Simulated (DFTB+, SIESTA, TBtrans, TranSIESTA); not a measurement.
# biphenyldithiolate between two C chains (relaxed at zero bias, lead layers held): electron transport, part 2 of 3

Which level of theory is enough for the transmission of biphenyldithiolate between two C chains (relaxed at zero bias, lead layers held)? The current runs along the third cell vector; the first and last atoms are layers of the leads.

SIESTA 5.4.2, TranSIESTA 5.4.2, TBtrans 5.4.2, DFTB+ 25.1 with libNEGF and DFTB+ 25.1; PBE, numerical atomic orbitals (DZP), PseudoDojo norm-conserving files converted to PSML; other levels are named step by step (the session's first sound run).

So far, conductance (G₀): step 5 (transmission at zero bias, case PBE, DZP) 0.00796. Also open channels of the lead: step 5 2.00.

## 7. Transmission and current under bias, case PBE, DZP, bias 0.25 V

This step: PBE, numerical atomic orbitals (DZP), PseudoDojo norm-conserving files converted to PSML; open system by non-equilibrium Green functions (TBtrans 5.4.2).

The transmission is formed anew from the Hamiltonian under bias, and the current is its integral weighted by the difference of the leads' Fermi functions.

Contents of TBT.fdf:

```
TS.Voltage 0.25 eV
%block TBT.k
  1 0 0 0.0
  0 1 0 0.0
  0 0 1 0.0
%endblock TBT.k
%block TBT.Contour.line
  from -2.0125 eV to 2.0125 eV
  delta 0.025 eV
  method mid-rule
%endblock TBT.Contour.line
TBT.T.Bulk true
TBT.DOS.Gf true
TBT.T.Eig 3
TBT.Elecs.Eta 0.0001 eV
TBT.DOS.A true
TBT.Current.Orb true
%include DEV.fdf
```

Command:

```
OMP_NUM_THREADS=1 mpirun -n 2 tbtrans TBT.fdf > dzp.tbt0.25.out
```

Run time: 4 s. Hardware: 2 MPI ranks of AMD EPYC 9R14 (Zen 4), shared host; peak memory 0.21 GiB.

Numbers from this step:

- transmission at the Fermi level: 0.007981
- current: 1.56e-7 A, both spins

One spin; bias 0.25 V. The transmission by energy, zero at the mean Fermi level:

```csv
energy (eV),transmission
-2.000,0.806
-1.900,0.714
-1.800,0.607
-1.700,0.494
-1.600,0.385
-1.500,0.290
-1.400,0.214
-1.300,0.155
-1.200,0.113
-1.100,0.0821
-1.000,0.0605
-0.900,0.0453
-0.800,0.0345
-0.700,0.0268
-0.600,0.0212
-0.500,0.0171
-0.400,0.0141
-0.300,0.0119
-0.200,0.0102
-0.100,0.00892
0.000,0.00798
0.100,0.00729
0.200,0.00679
0.300,0.00646
0.400,0.00628
0.500,0.00624
0.600,0.00635
0.700,0.00661
0.800,0.00707
0.900,0.00776
1.000,0.00879
1.100,0.0103
1.200,0.0125
1.300,0.0159
1.400,0.0214
1.500,0.0307
1.600,0.0481
1.700,0.0847
1.800,0.176
1.900,0.449
2.000,0.959
```

The current is 0.156 μA for both spins, so I/V is 0.00807 G0. TBtrans prints one spin, half of that. By hand: Landauer's sum over the window from -0.125 to 0.125 eV: T at five even points is 0.00920, 0.00854, 0.00798, 0.00752, 0.00715, Simpson's rule gives a mean of 0.00805, and I ≈ 77.48 µS × 0.00805 × 0.25 V = 0.156 μA, with sharp Fermi edges.

## 8. Self-consistent junction under bias, bias 0.5 V

This step: PBE, numerical atomic orbitals (DZP), PseudoDojo norm-conserving files converted to PSML; open system by non-equilibrium Green functions (TranSIESTA 5.4.2).

The bias moves on to 0.5 V from the last converged density.

Contents of DEV.fdf:

```
SystemLabel DEV
NumberOfAtoms 38
NumberOfSpecies 3
%block ChemicalSpeciesLabel
  1 6 C
  2 16 S
  3 1 H
%endblock ChemicalSpeciesLabel
LatticeConstant 1.0 Ang
%block LatticeVectors
  11.838999 0.000000 0.000000
  0.000000 9.792978 0.000000
  0.000000 0.000000 32.298288
%endblock LatticeVectors
AtomicCoordinatesFormat Ang
%block AtomicCoordinatesAndAtomicSpecies
  5.919500 4.896489 0.640000 1
  5.919500 4.896489 1.920000 1
  5.919500 4.896489 3.200000 1
  5.919500 4.896489 4.480000 1
  5.919500 4.896489 5.760000 1
  5.919500 4.896489 7.040000 1
  5.770559 4.901254 8.373270 1
  5.654475 4.895003 9.659468 1
  4.497644 4.737946 10.861957 2
  5.109406 4.679999 12.557949 1
  6.990664 5.819412 12.551912 3
  3.276956 3.538834 12.922313 3
  6.252217 5.262494 13.164188 1
  4.165781 4.012617 13.390047 1
  6.440039 5.145094 14.564832 1
  4.352323 3.924872 14.783678 1
  7.329334 5.621198 15.028686 3
  3.611827 3.364973 15.391321 3
  5.501261 4.482316 15.410048 1
  7.729063 3.509233 16.712891 3
  5.716903 4.358710 16.896118 1
  6.939576 3.849989 17.414386 1
  3.749389 5.128858 17.474360 3
  4.717137 4.729896 17.843963 1
  7.155816 3.731885 18.803581 1
  8.115123 3.316339 19.177040 3
  4.923192 4.620623 19.241159 1
  6.155886 4.122434 19.737662 1
  4.120497 4.919318 19.946087 3
  6.568041 3.612337 21.420631 2
  6.003125 4.613548 22.641853 1
  5.962890 4.736635 23.926209 1
  5.919500 4.896489 25.258288 1
  5.919500 4.896489 26.538288 1
  5.919500 4.896489 27.818288 1
  5.919500 4.896489 29.098288 1
  5.919500 4.896489 30.378288 1
  5.919500 4.896489 31.658288 1
%endblock AtomicCoordinatesAndAtomicSpecies
XC.Functional GGA
XC.Authors PBE
PAO.BasisSize DZP
PAO.EnergyShift 0.01 Ry
PAO.SplitNorm 0.15
Mesh.Cutoff 250 Ry
ElectronicTemperature 300 K
Spin non-polarized
MaxSCFIterations 120
SCF.MustConverge true
SCF.DM.Tolerance 0.002
SCF.H.Tolerance 0.03 eV
TS.SCF.DM.Tolerance 0.0001
TS.SCF.H.Tolerance 3.675e-04 Ry
SCF.Mixer.Method Pulay
SCF.Mixer.Weight 0.1
SCF.Mixer.History 4
WriteMullikenPop 1
%block kgrid.MonkhorstPack
  1 0 0 0.0
  0 1 0 0.0
  0 0 5 0.0
%endblock kgrid.MonkhorstPack
%block TS.Elecs
  Left
  Right
%endblock TS.Elecs
%block TS.Elec.Left
  HS ELEC.TSHS
  DM-init bulk
  chemical-potential Left
  semi-inf-direction -A3
  electrode-position 1
  bulk true
  Eta 0.0001 eV
  Out-of-core true
  tbt.Out-of-core false
%endblock TS.Elec.Left
%block TS.Elec.Right
  HS ELEC.TSHS
  DM-init bulk
  chemical-potential Right
  semi-inf-direction +A3
  electrode-position end -1
  bulk true
  Eta 0.0001 eV
  Out-of-core true
  tbt.Out-of-core false
%endblock TS.Elec.Right
%block TS.ChemPots
  Left
  Right
%endblock TS.ChemPots
%block TS.ChemPot.Left
  mu V/2
  contour.eq
    begin
      C-Left
      T-Left
    end
%endblock TS.ChemPot.Left
%block TS.Contour.C-Left
  part circle
  from -40.0 eV + V/2 to -10 kT + V/2
  points 25
  method g-legendre
%endblock TS.Contour.C-Left
%block TS.Contour.T-Left
  part tail
  from prev to inf
  points 10
  method g-fermi
%endblock TS.Contour.T-Left
%block TS.ChemPot.Right
  mu -V/2
  contour.eq
    begin
      C-Right
      T-Right
    end
%endblock TS.ChemPot.Right
%block TS.Contour.C-Right
  part circle
  from -40.0 eV - V/2 to -10 kT - V/2
  points 25
  method g-legendre
%endblock TS.Contour.C-Right
%block TS.Contour.T-Right
  part tail
  from prev to inf
  points 10
  method g-fermi
%endblock TS.Contour.T-Right
TS.Elecs.Neglect.Principal true
TS.Contours.Eq.Pole 2.5 eV
%block TS.Contours.nEq
  neq
%endblock TS.Contours.nEq
%block TS.Contour.nEq.neq
  part line
  from -|V|/2 - 5 kT to |V|/2 + 5 kT
  delta 0.02 eV
  method mid-rule
%endblock TS.Contour.nEq.neq
SaveElectrostaticPotential true
DM.UseSaveDM true
SolutionMethod transiesta
TS.Voltage 0.5 eV
TS.SCF.dQ.Converge false
TS.Contours.nEq.Eta 0.005 eV
```

Command:

```
OMP_NUM_THREADS=1 mpirun -n 2 siesta DEV.fdf > dzp.scf0.5.out
```

It took 26 s on 2 MPI ranks; peak memory 0.88 GiB.

Electrostatic, mean over the points within 1.5 Å of the atoms' projections. Table of potential energy less that at 0 V, bias 0.5 V by z:

z (Å), potential energy less that at 0 V, bias 0.5 V (eV) and a bar from the least value:
```
        0      0.250 ##############################
        1      0.244 ##############################
        2      0.238 #############################
        3      0.233 #############################
        4      0.228 #############################
        5      0.224 ############################
        6      0.222 ############################
        7      0.222 ############################
        8      0.214 ############################
        9      0.204 ###########################
       10      0.188 ##########################
       11      0.168 #########################
       12      0.130 #######################
       13      0.098 #####################
       14      0.075 ###################
       15      0.050 ##################
       16      0.010 ################
       17     -0.040 #############
       18     -0.064 ###########
       19     -0.089 ##########
       20     -0.115 ########
       21     -0.157 ######
       22     -0.181 ####
       23     -0.201 ###
       24     -0.211 ##
       25     -0.221 ##
       26     -0.223 ##
       27     -0.224 ##
       28     -0.228 #
       29     -0.233 #
       30     -0.238 #
       31     -0.244 
       32     -0.250
```

The open region is not held to a fixed charge; it ends 0.13 electron under neutrality, which is much: levels can be shifted.

## 9. Transmission and current under bias, case PBE, DZP, bias 0.5 V

This step: PBE, numerical atomic orbitals (DZP), PseudoDojo norm-conserving files converted to PSML; open system by non-equilibrium Green functions (TBtrans 5.4.2).

Edit TBT.fdf of step 7 so:

```diff
@@ -1,2 +1,2 @@
-TS.Voltage 0.25 eV
+TS.Voltage 0.5 eV
 %block TBT.k
```

Command:

```
OMP_NUM_THREADS=1 mpirun -n 2 tbtrans TBT.fdf > dzp.tbt0.5.out
```

Elapsed: 4 s, on 2 MPI ranks; peak memory 0.21 GiB.

One spin; bias 0.5 V. Transmission against energy, zero at the mean Fermi level:

```csv
energy (eV),transmission
-2.000,0.796
-1.900,0.701
-1.800,0.592
-1.700,0.480
-1.600,0.374
-1.500,0.283
-1.400,0.209
-1.300,0.153
-1.200,0.112
-1.100,0.0818
-1.000,0.0605
-0.900,0.0454
-0.800,0.0347
-0.700,0.0270
-0.600,0.0214
-0.500,0.0173
-0.400,0.0142
-0.300,0.0120
-0.200,0.0103
-0.100,0.00902
0.000,0.00807
0.100,0.00736
0.200,0.00686
0.300,0.00653
0.400,0.00635
0.500,0.00631
0.600,0.00641
0.700,0.00668
0.800,0.00714
0.900,0.00785
1.000,0.00889
1.100,0.0104
1.200,0.0127
1.300,0.0162
1.400,0.0219
1.500,0.0315
1.600,0.0497
1.700,0.0885
1.800,0.187
1.900,0.481
2.000,0.950
```

The current is 0.324 μA for both spins, so I/V is 0.00836 G0. TBtrans prints one spin, half of that.

## 10. The I-V curve, case PBE, DZP

This step: PBE, numerical atomic orbitals (DZP), PseudoDojo norm-conserving files converted to PSML; open system by non-equilibrium Green functions (SIESTA post-processed).

The currents of all voltages are gathered, beside the estimate that a fixed zero-bias T(E) would give.

Table of current through one cell, both spins by bias:

```csv
bias (V),self-consistent (nA),from the zero-bias transmission (nA)
0.000,0,0
0.250,156,155
0.500,324,318
```

## 11. The junction at zero bias

This step: PBE, numerical atomic orbitals (SZ), PseudoDojo norm-conserving files converted to PSML; open system by non-equilibrium Green functions (TranSIESTA 5.4.2).

Changed here: basis SZ. A smaller basis is cheaper as a rule and a larger one more complete; the conductance shows what that is worth. The electrode was run again at this level first.

Edit DEV.fdf of step 8 so:

```diff
@@ -57,3 +57,3 @@
 XC.Authors PBE
-PAO.BasisSize DZP
+PAO.BasisSize SZ
 PAO.EnergyShift 0.01 Ry
@@ -63,3 +63,3 @@
 Spin non-polarized
-MaxSCFIterations 120
+MaxSCFIterations 200
 SCF.MustConverge true
@@ -68,6 +68,6 @@
 TS.SCF.DM.Tolerance 0.0001
-TS.SCF.H.Tolerance 3.675e-04 Ry
+TS.SCF.H.Tolerance 2.205e-04 Ry
 SCF.Mixer.Method Pulay
 SCF.Mixer.Weight 0.1
-SCF.Mixer.History 4
+SCF.Mixer.History 10
 WriteMullikenPop 1
@@ -162,3 +162,3 @@
 SolutionMethod transiesta
-TS.Voltage 0.5 eV
+TS.Voltage 0 eV
 TS.SCF.dQ.Converge false
```

Command:

```
OMP_NUM_THREADS=1 mpirun -n 2 siesta DEV.fdf > szp.scf0.out
```

The job ended after 27 s (2 MPI ranks; peak memory 0.78 GiB).

The run finished with changed settings (basis = "SZ"); it serves as a test.

The cycle met its tolerances with 0.41 electrons missing, so this case is not a sound solution and its transmission is not used. The charge balance is the check that shows it.

Side by side:

```csv
quantity,this run,sound run,difference
orbitals,128,430,-302
excess charge of the open region (e),-0.414,-0.134,-0.280
```

One result that differs is the excess charge of the open region, -0.414 e against -0.134 e.

## 12. Transmission at zero bias

This step: PBE, numerical atomic orbitals (SZ), PseudoDojo norm-conserving files converted to PSML; open system by non-equilibrium Green functions (TBtrans 5.4.2).

Edit TBT.fdf of step 9 so:

```diff
@@ -1,2 +1,2 @@
-TS.Voltage 0.5 eV
+TS.Voltage 0 eV
 %block TBT.k
```

Command:

```
OMP_NUM_THREADS=1 mpirun -n 2 tbtrans TBT.fdf > szp.tbt0.out
```

The job ended after 0.96 s (2 MPI ranks; peak memory 0.21 GiB).

The run finished with changed settings (basis = "SZ"); it serves as a test.

The cycle met its tolerances with 0.41 electrons missing, so this case is not a sound solution and its transmission is not used. The charge balance is the check that shows it.

Side by side:

```csv
quantity,this run,sound run,difference
transmission at the Fermi level,0.0068912,0.0079288,-0.00104
open channels of the lead,1.9996,1.9996,-2.6e-5
conductance (G₀),0.0069171,0.0079565,-0.00104
thermopower (μV/K),9.0500,7.4511,1.60
```

One result that differs is the thermopower, 9.05 μV/K against 7.45 μV/K.

## 13. The source contact, case DFTB, mio

This step: DFTB with the mio-1-1 Slater-Koster set, self-consistent charges, non-equilibrium Green functions with a Poisson solver (DFTB+ 25.1 with libNEGF).

Changed here: DFTB, mio. A cheaper Hamiltonian on the same geometry shows what the approximation costs. DFTB+ wants the junction with two more principal layers on either side as contacts, as in geo.gen. Each contact's Hamiltonian, charges and Fermi level come from a bulk run of its two layers; for a wire the k-points stand on the first axis by the program's rule. The drain runs alike.

Contents of dftb_in.hsd:

```
Geometry = GenFormat {
  <<< "geo.gen"
}
Transport {
  Device {
    AtomRange = 1 38
    FirstLayerAtoms = 1 7 21 33
  }
  Contact {
    Id = "source"
    AtomRange = 39 50
  }
  Contact {
    Id = "drain"
    AtomRange = 51 62
  }
  Task = ContactHamiltonian {
    ContactId = "source"
  }
}
Hamiltonian = DFTB {
  SCC = Yes
  SccTolerance = 1e-05
  MaxSccIterations = 250
  Mixer = Broyden {
    MixingParameter = 0.05
  }
  SlaterKosterFiles = Type2FileNames {
    Prefix = "skf/"
    Separator = "-"
    Suffix = ".skf"
  }
  MaxAngularMomentum {
    C = "p"
    S = "d"
    H = "s"
  }
  TruncateSKRange = {
    SKMaxDistance [Angstrom] = 5.76
    HardCutoff = Yes
  }
  Filling = Fermi {
    Temperature [K] = 300
  }
  KPointsAndWeights = SupercellFolding {
    24 0 0
    0 1 0
    0 0 1
    0.5 0.0 0.0
  }
}
ParserOptions {
  ParserVersion = 14
}
```

Contents of geo.gen:

```
62 C
  C S H
   1 1     5.919500     4.896489     0.640000
   2 1     5.919500     4.896489     1.920000
   3 1     5.919500     4.896489     3.200000
   4 1     5.919500     4.896489     4.480000
   5 1     5.919500     4.896489     5.760000
   6 1     5.919500     4.896489     7.040000
   7 1     5.770559     4.901254     8.373270
   8 1     5.654475     4.895003     9.659468
   9 2     4.497644     4.737946    10.861957
  10 3     6.990664     5.819412    12.551912
  11 1     5.109406     4.679999    12.557949
  12 3     3.276956     3.538834    12.922313
  13 1     6.252217     5.262494    13.164188
  14 1     4.165781     4.012617    13.390047
  15 1     6.440039     5.145094    14.564832
  16 1     4.352323     3.924872    14.783678
  17 3     7.329334     5.621198    15.028686
  18 3     3.611827     3.364973    15.391321
  19 1     5.501261     4.482316    15.410048
  20 3     7.729063     3.509233    16.712891
  21 1     5.716903     4.358710    16.896118
  22 1     6.939576     3.849989    17.414386
  23 3     3.749389     5.128858    17.474360
  24 1     4.717137     4.729896    17.843963
  25 1     7.155816     3.731885    18.803581
  26 3     8.115123     3.316339    19.177040
  27 1     4.923192     4.620623    19.241159
  28 1     6.155886     4.122434    19.737662
  29 3     4.120497     4.919318    19.946087
  30 2     6.568041     3.612337    21.420631
  31 1     6.003125     4.613548    22.641853
  32 1     5.962890     4.736635    23.926209
  33 1     5.919500     4.896489    25.258288
  34 1     5.919500     4.896489    26.538288
  35 1     5.919500     4.896489    27.818288
  36 1     5.919500     4.896489    29.098288
  37 1     5.919500     4.896489    30.378288
  38 1     5.919500     4.896489    31.658288
  39 1     5.919500     4.896489    -7.040000
  40 1     5.919500     4.896489    -5.760000
  41 1     5.919500     4.896489    -4.480000
  42 1     5.919500     4.896489    -3.200000
  43 1     5.919500     4.896489    -1.920000
  44 1     5.919500     4.896489    -0.640000
  45 1     5.919500     4.896489   -14.720000
  46 1     5.919500     4.896489   -13.440000
  47 1     5.919500     4.896489   -12.160000
  48 1     5.919500     4.896489   -10.880000
  49 1     5.919500     4.896489    -9.600000
  50 1     5.919500     4.896489    -8.320000
  51 1     5.919500     4.896489    32.938288
  52 1     5.919500     4.896489    34.218288
  53 1     5.919500     4.896489    35.498288
  54 1     5.919500     4.896489    36.778288
  55 1     5.919500     4.896489    38.058288
  56 1     5.919500     4.896489    39.338288
  57 1     5.919500     4.896489    40.618288
  58 1     5.919500     4.896489    41.898288
  59 1     5.919500     4.896489    43.178288
  60 1     5.919500     4.896489    44.458288
  61 1     5.919500     4.896489    45.738288
  62 1     5.919500     4.896489    47.018288
```

Command:

```
OMP_NUM_THREADS=2 dftb+ > mio11.source.out
```

Numbers from this step:

| Property | Result |
| --- | --- |
| Fermi energy | -4.966 eV |

## 14. Transmission at zero bias, case DFTB, mio

Changed here: DFTB, mio. A cheaper Hamiltonian on the same geometry shows what the approximation costs. The hoppings are cut so that a layer touches its neighbours alone. The energy range is centred on the contact run's Fermi level.

Edit dftb_in.hsd of step 13 so:

```diff
@@ -11,2 +11,4 @@
     AtomRange = 39 50
+    Potential [eV] = 0
+    Temperature [K] = 300
   }
@@ -15,6 +17,6 @@
     AtomRange = 51 62
+    Potential [eV] = 0
+    Temperature [K] = 300
   }
-  Task = ContactHamiltonian {
-    ContactId = "source"
-  }
+  Task = UploadContacts {}
 }
@@ -44,7 +46,25 @@
   }
-  KPointsAndWeights = SupercellFolding {
-    24 0 0
-    0 1 0
-    0 0 1
-    0.5 0.0 0.0
+  Electrostatics = Poisson {
+    PoissonBox [Angstrom] = 18.84 16.50 32.30
+    MinimalGrid [Angstrom] = 0.5 0.5 0.5
+    PoissonAccuracy = 1e-6
+    SavePotential = Yes
+  }
+  Solver = GreensFunction {
+    Delta = 1e-05
+    ContourPoints = 20 20
+    LowestEnergy [eV] = -40.0
+    RealAxisStep [eV] = 0.02
+    EnclosedPoles = 3
+  }
+}
+Analysis {
+  TunnelingAndDos {
+    EnergyRange [eV] = -6.9659 -2.9659
+    EnergyStep [eV] = 0.025
+    Delta = 1e-05
+    Region {
+      Atoms = 7:32
+      Label = "channel"
+    }
   }
```

geo.gen is that of step 13.

Command:

```
OMP_NUM_THREADS=2 dftb+ > mio11.v0.out
```

One spin. Transmission against energy, zero at the Fermi level:

```csv
energy (eV),transmission
-2.000,0.638
-1.900,0.509
-1.800,0.417
-1.700,0.352
-1.600,0.302
-1.500,0.259
-1.400,0.218
-1.300,0.176
-1.200,0.136
-1.100,0.100
-1.000,0.0714
-0.900,0.0498
-0.800,0.0345
-0.700,0.0242
-0.600,0.0172
-0.500,0.0125
-0.400,0.00940
-0.300,0.00725
-0.200,0.00577
-0.100,0.00473
0.000,0.00400
0.100,0.00349
0.200,0.00313
0.300,0.00290
0.400,0.00277
0.500,0.00272
0.600,0.00276
0.700,0.00289
0.800,0.00313
0.900,0.00352
1.000,0.00410
1.100,0.00498
1.200,0.00634
1.300,0.00852
1.400,0.0122
1.500,0.0189
1.600,0.0326
1.700,0.0650
1.800,0.160
1.900,0.510
2.000,0.966
```

The conductance is 0.00403 G0, 0.51 times that of the case PBE, DZP. The thermopower is positive, since T(E) falls through the Fermi level.

## 15. Transmission and current under bias, case DFTB, mio, bias 0.25 V

Edit dftb_in.hsd of step 14 so:

```diff
@@ -11,3 +11,3 @@
     AtomRange = 39 50
-    Potential [eV] = 0
+    Potential [eV] = -0.125
     Temperature [K] = 300
@@ -17,3 +17,3 @@
     AtomRange = 51 62
-    Potential [eV] = 0
+    Potential [eV] = 0.125
     Temperature [K] = 300
@@ -59,2 +59,3 @@
   }
+  ReadInitialCharges = Yes
 }
```

geo.gen is that of step 14.

Command:

```
OMP_NUM_THREADS=2 dftb+ > mio11.v0.25.out
```

One spin; bias 0.25 V. Transmission against energy, zero at the mean Fermi level:

```csv
energy (eV),transmission
-2.000,0.641
-1.900,0.512
-1.800,0.419
-1.700,0.351
-1.600,0.299
-1.500,0.254
-1.400,0.212
-1.300,0.171
-1.200,0.132
-1.100,0.0981
-1.000,0.0704
-0.900,0.0495
-0.800,0.0346
-0.700,0.0243
-0.600,0.0174
-0.500,0.0127
-0.400,0.00951
-0.300,0.00735
-0.200,0.00585
-0.100,0.00480
0.000,0.00406
0.100,0.00354
0.200,0.00318
0.300,0.00294
0.400,0.00281
0.500,0.00276
0.600,0.00280
0.700,0.00294
0.800,0.00318
0.900,0.00358
1.000,0.00417
1.100,0.00508
1.200,0.00648
1.300,0.00873
1.400,0.0125
1.500,0.0196
1.600,0.0339
1.700,0.0680
1.800,0.169
1.900,0.535
2.000,0.910
```

The current is 80.2 nA for both spins, so I/V is 0.00414 G0. In DFTB+ a contact's Potential is electrostatic, so its electron level is E_F less that, and the printed current has the other sign. By hand: Landauer's sum over the window from -0.125 to 0.125 eV: T at five even points is 0.00502, 0.00449, 0.00406, 0.00371, 0.00343, Simpson's rule gives a mean of 0.00411, and I ≈ 77.48 µS × 0.00411 × 0.25 V = 79.7 nA, with sharp Fermi edges.

[end of part 2 of 3]

[Logs are printed without paths, hosts, clocks, repeated set-up lines and the standing remarks that a program may print on its own settings, such as how far it seeks lower states.]

[Hosts, paths, dates, database ids (printed as entryN), source tags and the programs' standing remarks are cut or masked in the printed files.]
